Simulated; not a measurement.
# Na on a BP sheet in every 18 sites: bands and core levels, part 3 of 3

Aim: core-level components, unfolded bands and work function of Na on a BP sheet in every 18 sites.

DFT, PBE, plane-wave PAW, default files, scalar-relativistic (the session's first sound run).

So far, work function, upper face (eV): step 3 (relaxation) 1.95; step 4 (bands, DOS and potential) 2.06. Also gap on the path (eV): step 2 (the plain sheet) 0.894.

## (6) With RPBE

This step: DFT, RPBE, plane-wave PAW, default files, scalar-relativistic.

The run is repeated with RPBE on the same cell, to see how much the levels hang on the functional.

input.yaml

```yaml
crystal:
  lattice:
    - [9.63, 0.0, 0.0]
    - [-4.815, 8.3398246384, 0.0]
    - [0.0, 0.0, 16.1467536359]
  atoms:
    - { symbol: Na, position: [-0.0007297864, 0.6669808545, 0.5681409143], spin: 0.3 }
    - { symbol: P, position: [0.5547092829, 0.7778257428, 0.4374701614] }
    - { symbol: P, position: [0.8873796231, 0.4432070439, 0.4294260634], spin: 0.3 }
    - { symbol: P, position: [0.887452665, 0.7787589107, 0.4292025016], spin: 0.3 }
    - { symbol: B, position: [0.4436724988, 0.2224566685, 0.4379156819] }
    - { symbol: B, position: [0.7765704016, 0.5555399374, 0.4331852441], spin: 0.3 }
    - { symbol: P, position: [0.8881710445, 0.1113294931, 0.4375692931] }
    - { symbol: P, position: [0.2217111544, 0.1117957635, 0.4381478035] }
    - { symbol: P, position: [0.5543687946, 0.444441273, 0.4380466659], spin: 0.3 }
    - { symbol: B, position: [0.4435600184, 0.5555231782, 0.4377103652] }
    - { symbol: B, position: [0.1104507996, 0.2224330474, 0.4378210335] }
    - { symbol: B, position: [0.4445899989, 0.8894383054, 0.4370444692] }
    - { symbol: B, position: [0.1106171394, 0.8895479145, 0.4332693622] }
    - { symbol: P, position: [0.5547413409, 0.1113187423, 0.4376555138] }
    - { symbol: P, position: [0.2228684169, 0.7786608724, 0.4293617977] }
    - { symbol: P, position: [0.2216318181, 0.4444112207, 0.4379708857] }
    - { symbol: B, position: [0.1105769208, 0.5554579621, 0.4330933513] }
    - { symbol: B, position: [0.7765548013, 0.2214413994, 0.4370477513] }
    - { symbol: B, position: [0.7765116722, 0.8894768253, 0.4369373278] }
magnetization:
  spin_polarized: true
kpoints:
  mp_grid: { grid: [6, 6, 1] }
scf:
  occupations: { method: fermi_dirac, width: 0.03 }
  n_extra_bands: 15
hamiltonian:
  xc: rpbe
  pseudopotentials: { kind: paw }
output:
  forces: true
  write_potential: true
  volumetric_format: []
  eigenstates:
    kpoints:
      - [0.0, 0.0, 0.0]
      - [-0.0625, -0.0625, 0.0]
      - [-0.125, -0.125, 0.0]
      - [-0.1875, -0.1875, 0.0]
      - [-0.25, -0.25, 0.0]
      - [-0.3125, -0.3125, 0.0]
      # [... 29 more points ...]
      - [0.125, -0.25, 0.0]
      - [0.0625, -0.125, 0.0]
    e_range: [-10.0, 5.0]
    unfold: { supercell_matrix: [[3, 0, 0], [0, 3, 0], [0, 0, 1]] }
efield:
  axis: 3
  dipole_correction: true
```

The run is started by

```sh
dft run input.yaml --threads 8 --pin off --max-ram 12288MiB --backend cpu --events-out ev --progress --plain --runs-dir out
```

Elapsed: 3.9 min, on 8 threads of Arm Neoverse V2, shared host; peak memory 5.7 GiB.

This step gave:

```
free energy               : -9734.1779 eV
energy at zero smearing   : -9734.1736 eV
smearing term TS          : 0.008665 eV
Fermi energy              : -0.6366 eV
work function, upper face : 1.956 eV
work function, lower face : 3.878 eV
```

A(k,E), total, spin up over k along the path and E. Zero: Fermi level.

Values in eV⁻¹, 12 rows by 16 columns, each cell a mean:
```
0.04 0.11 0.59 0.13 0.38 0.38 0.26 0.31 0.45 0.55 1.02 1.01 0.79 0.35 0.05 0.04
0.12 0.60 0.17 0.11 0.24 0.43 0.50 0.48 0.36 0.17 0.13 0.66 0.50 0.36 0.21 0.10
0.78 0.26 0.04 0.03 0.06 0.10 0.13 0.12 0.08 0.05 0.05 0.13 0.52 0.59 0.70 0.80
0.74 0.17 0.03 0.02 0.03 0.05 0.08 0.07 0.05 0.03 0.04 0.06 0.11 0.14 0.37 0.79
0.20 0.64 0.15 0.05 0.06 0.17 0.60 0.38 0.11 0.06 0.06 0.34 0.73 0.75 0.55 0.16
0.04 0.14 0.65 0.22 0.35 1.21 1.16 1.32 0.90 0.34 0.48 0.57 0.18 0.12 0.06 0.04
0.04 0.04 0.17 0.96 1.24 0.58 0.15 0.24 0.79 1.23 1.17 0.58 0.36 0.11 0.04 0.04
0.03 0.05 0.34 0.73 1.02 0.77 0.72 0.74 0.94 0.64 0.18 0.37 0.56 0.64 0.07 0.03
0.08 0.39 0.61 0.60 0.17 0.11 0.16 0.14 0.10 0.46 0.16 0.05 0.05 0.22 0.55 0.09
0.76 0.53 0.51 0.29 0.04 0.03 0.03 0.03 0.03 0.13 0.49 0.06 0.03 0.04 0.33 0.75
0.25 0.55 0.41 0.04 0.02 0.02 0.02 0.02 0.02 0.02 0.31 0.39 0.06 0.07 0.12 0.23
0.74 0.37 0.04 0.02 0.01 0.01 0.01 0.01 0.01 0.01 0.04 0.47 0.71 0.73 0.76 0.76
```
Columns: k along the path (Å⁻¹) from 0 to 3.09; rows upwards: E (eV) from -9.7 to 2.19.

Peaks of A(k,E) at the labelled points: for each region the eleven nearest the zero at most, each over 6 % of that point's highest, less those above the energy where the solved bands run out; weight and spread sum the levels within three half widths or 0.3 eV, so near peaks share levels. Peaks of the spectral function:

```
point  weight on  E (eV)  A (1/eV)  weight near the peak  rms spread of levels (eV)
    K      total   -9.12     3.207                 1.986                          0
    K      total   -7.42     3.101                 2.006                      0.067
    K      total   -1.32     3.237                 1.947                          0
    K      total   -0.36     3.279                 1.978                          0
    Γ      total   -5.48     3.106                 1.929                          0
    Γ      total    -2.8      6.32                 3.955                      0.003
    Γ      total    0.52     2.142                 1.311                          0
    M      total   -9.54     3.162                 1.984                          0
    M      total    -4.8     3.196                 2.002                      0.026
    M      total    -2.3     2.749                 1.983                      0.149
    M      total    0.16     3.136                  2.02                      0.122
    M      total    1.66     3.225                 2.003                      0.042
```

From the Fermi level. Table of planar mean, electrostatic potential by z:

z (Å), planar mean, electrostatic potential (eV) and a bar from the least value:
```
        0        2.9 #############################
        1        3.9 ##############################
        2        3.9 ##############################
        3        3.9 ##############################
        4        3.9 ##############################
        5        3.7 ##############################
        6        0.6 ##########################
        7      -21.2 
        8       -0.4 #########################
        9        1.6 ###########################
       10        1.9 ############################
       11        2.0 ############################
       12        2.0 ############################
       13        2.0 ############################
       14        2.0 ############################
       15        2.0 ############################
```

Levels are drawn here with a half width of 0.2 eV, so heights of A(k,E) don't compare between steps with other widths.

The two runs compared:

```
                      quantity  this run  base run  difference
work function, upper face (eV)    1.9565    2.0608      -0.104
work function, lower face (eV)    3.8776    3.9782      -0.101
```

One result that differs is the work function, upper face, 1.96 eV against 2.06 eV.

No moment survives the cycle: this start ends non-magnetic.

## (7) Constant-energy maps

This step: DFT, PBE, plane-wave PAW, default files, scalar-relativistic.

Analysers record intensity over the zone at fixed energy, so the same weights are taken on a square grid of wave vectors.

Edit input.yaml of step 6 so:

```diff
@@ -31,5 +31,5 @@
   occupations: { method: fermi_dirac, width: 0.03 }
-  n_extra_bands: 15
+  n_extra_bands: 12
 hamiltonian:
-  xc: rpbe
+  xc: pbe
   pseudopotentials: { kind: paw }
@@ -41,12 +41,12 @@
     kpoints:
+      - [-0.1472596, 0.2140483, 0.0]
+      - [0.1211477, 0.0798448, 0.0]
+      - [0.3895553, -0.054359, 0.0]
+      - [-0.3420374, -0.1885628, 0.0]
+      - [-0.0736298, -0.3227666, 0.0]
+      - [0.1947775, -0.4569701, 0.0]
+      # [... 137 more points ...]
+      - [-0.2684076, 0.1342038, 0.0]
       - [0.0, 0.0, 0.0]
-      - [-0.0625, -0.0625, 0.0]
-      - [-0.125, -0.125, 0.0]
-      - [-0.1875, -0.1875, 0.0]
-      - [-0.25, -0.25, 0.0]
-      - [-0.3125, -0.3125, 0.0]
-      # [... 29 more points ...]
-      - [0.125, -0.25, 0.0]
-      - [0.0625, -0.125, 0.0]
-    e_range: [-10.0, 5.0]
+    e_range: [-3.0, 1.5]
     unfold: { supercell_matrix: [[3, 0, 0], [0, 3, 0], [0, 0, 1]] }
```

It took 8.6 min on 8 threads; peak memory 10 GiB; 68 min of CPU time.

Numbers from this step:

```
free energy               : -9691.5260 eV
energy at zero smearing   : -9691.5216 eV
smearing term TS          : 0.008898 eV
Fermi energy              : -0.7379 eV
work function, upper face : 2.061 eV
work function, lower face : 3.978 eV
```

A(k, E = +0.00 eV), total over kx and ky. Zero: Fermi level; centre [0, 0, 0]; axes [1, 0, 0], [0, 1, 0].

Ten even steps from '_' (0.0 eV⁻¹) to '@' (12.3 eV⁻¹):
```
__________________________________
__________@@__________@@__________
__________++__________++__________
__________________________________
__________________________________
__________________________________
__________________________________
__==__________________________==__
__________________________________
__==__________________________==__
__________________________________
__________________________________
__________________________________
__________________________________
__________++__________++__________
__________@@__________@@__________
__________________________________
```
Columns: kx (Å⁻¹) from -1.40 to 1.40; rows upwards: ky (Å⁻¹) from -1.40 to 1.40.

A(k, E = -0.50 eV), total over kx and ky. Zero: Fermi level; centre [0, 0, 0]; axes [1, 0, 0], [0, 1, 0].

Ten even steps from '_' (0.001 eV⁻¹) to '@' (0.528 eV⁻¹):
```
______....______________....______
______..%%::..______..::%%..______
______..@@--..........--@@..______
______....______________....______
______..__________________..______
____..______________________..____
__....______________________....__
..--__________________________--..
@@@@__________________________@@@@
..--__________________________--..
__....______________________....__
____..______________________..____
______..__________________..______
______....______________....______
______..@@--..........--@@..______
______..%%::..______..::%%..______
______....______________....______
```
Columns: kx (Å⁻¹) from -1.40 to 1.40; rows upwards: ky (Å⁻¹) from -1.40 to 1.40.

Levels are drawn here with a half width of 0.05 eV, so heights of A(k,E) don't compare between steps with other widths.

In the map at +0.00 eV the intensity peaks 1.33 Å⁻¹ from the map's centre (the map runs past the first zone), and 4 % of the points pass 30 % of that peak; the grid step of 0.18 Å⁻¹ is coarse against sharp contours.

## (8) Summary of results

```yaml
work_function: 2.06 eV (other face 3.98 eV)
p_core_shifts_among_the_listed_atoms_from_the_last_listed_one: +0.00 to +0.15 eV
b_core_shifts_among_the_listed_atoms_from_the_last_listed_one: -0.00 to +0.06 eV
```

In words: The Fermi level of Na on a BP sheet in every 18 sites lies 2.06 eV (other face 3.98 eV) below the vacuum. Core shifts: P +0.00 to +0.15 eV; B -0.00 to +0.06 eV. At 21.2 eV the valence spectrum has its highest listed peaks within 10.8 eV at 0.1 eV (B 2p), 3.1 eV (B 2p), 4.8 eV (B 2p), 6.6 eV (B 2p) and 9.0 eV (mixed, B 2s leading). At 1486.7 eV the valence spectrum has its highest listed peaks within 13 eV at 3.0 eV (P 3p), 4.8 eV (P 3p), 6.7 eV (P 3p), 9.0 eV (mixed, P 3p leading) and 12.2 eV (P 3s). The shell named is the one with most of the intensity, cross sections included, not always the one with most states there. In the main run, from 1486.7 eV towards hard X-rays the P 3s share grows by 29 points, as its cross section falls more slowly with photon energy than those of the shells it gains on. With RPBE, the work function moves from 2.06 to 1.96 eV.

[Logs are printed without paths, hosts, clocks, repeated set-up lines and the standing remarks that a program may print on its own settings, such as how far it seeks lower states.]

[Hosts, paths, dates, database ids (printed as entryN), source tags and the programs' standing remarks are cut or masked in the printed files.]

[Maps of the electrostatic potential energy from the program leave out the sawtooth potential of an applied field or a dipole correction, so their vacuum need not be flat; work functions include it.]
